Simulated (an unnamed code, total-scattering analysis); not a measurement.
## rock-salt LiF: Uiso of Li against temperature

Simulated by ab initio molecular dynamics with the unnamed code (LDA, plane waves, PAW default files, Langevin thermostat, no spin, fixed volume); 64 atoms, 2x2x2 cells of the structure type at a set edge of 4.08 A, fixed, all runs from the same start, mean pressure -5.4 GPa in the coldest, classical nuclei. Uiso is the variance of an atom's position about its mean, per direction.

| mean T (K) | Uiso of Li (Å²) |
| --- | --- |
| 308 | 0.0122 |
| 712 | ? |
| 1059 | 0.0404 |

**Task.** Fit a straight line through the origin to the known rows, say what its slope means, and predict the withheld row.

Through the origin the slope is Σxy/Σx² = 46.541/1.21634e+06 = 3.826e-05 Å²/K. The residuals are +0.0004, -0.0001.

In the harmonic range U = 3ħ²T/(M k θ²); with 3ħ²/(k u Å²) = 145.5 K and M = 6.94 u, θ = √(145.5/(6.94 × 3.826e-05)) = 740 K, an effective value for this element. U/T runs from 3.96e-05 to 3.81e-05 Å²/K, near constant, as a harmonic crystal has it.

At 712 K the line gives 0.0272; the run gave 0.0273, a miss of -0.0001 (-0 %). Three rows of single short runs can't tell curvature from noise.

Measured cost of this study's runs, whether or not they are used above (unnamed code, LDA, LiF, 64 atoms, k-mesh 1×1×1, cutoff 420 eV), all on 6 threads of Intel Xeon at 2.80GHz (Skylake/Cascade Lake), shared host:

| run | wall time |
| --- | --- |
| dynamics of 1376 steps | 56 min |
| dynamics of 1485 steps | 46 min |
| dynamics of 1670 steps | 56 min |
